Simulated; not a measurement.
### Os in Ru(0001), 2x2: scattering by a point defect

The cell holds 64 atoms: 63 Ru and 1 Os. Its edges and angles: a = 5.412 Å, b = 5.412 Å, c = 34.255 Å, α = 90.0°, β = 90.0°, γ = 120.0°. It derives from Ru. Regions: lead, 40 atoms (40 Ru); scattering region, 24 atoms (23 Ru and 1 Os). The structure is stacked along c, and the current runs across the ab planes.

| Quantity | Value |
| --- | --- |
| method | plane-wave DFT, PBE, PAW files; relaxation with the lead's layers held; PAW set soft_1 (and 2 further levels or steps) |
| program | unnamed code |
| settings of one run | cutoff 420 eV, 5×5×1 k-mesh, Fermi-Dirac occupations, smearing width 0.1 eV, face Ru(0001), defect Os, site substitutional, lateral cell 2x2, PAW set soft 1 |
| cost | 3 runs, 19 min in all on 4 threads of Arm Neoverse V1, shared host (the runs of this entry) |
| notes | The program’s warnings: symmetry narrowed by constraints. Spin-orbit coupling is left out, which matters for Os. |
| share of channels that pass, rigid | 0.976 |
| area resistance, rigid | 0.0135 fΩ m² |
| resistivity per at.% from the area resistance, times 3/4, rigid | 0.189 µΩ cm |
| share of channels that pass, relaxed | 0.979 |
| area resistance, relaxed | 0.0125 fΩ m² |
| resistivity per at.% from the area resistance, times 3/4, relaxed | 0.175 µΩ cm |

The plane of defects adds 0.013 fΩ m². Scaled to one atomic per cent that is 0.23 µΩ cm as it stands and 0.18 with the factor 3/4 for isotropic scattering on a spherical Fermi surface. These are rough estimates of the dilute value, not bounds. One Os in each 2x2 cell reflects 2.1 % of the lead's channels.

[Hosts, paths, dates, database ids (printed as entryN), source tags and the programs' standing remarks are cut or masked in the printed files.]
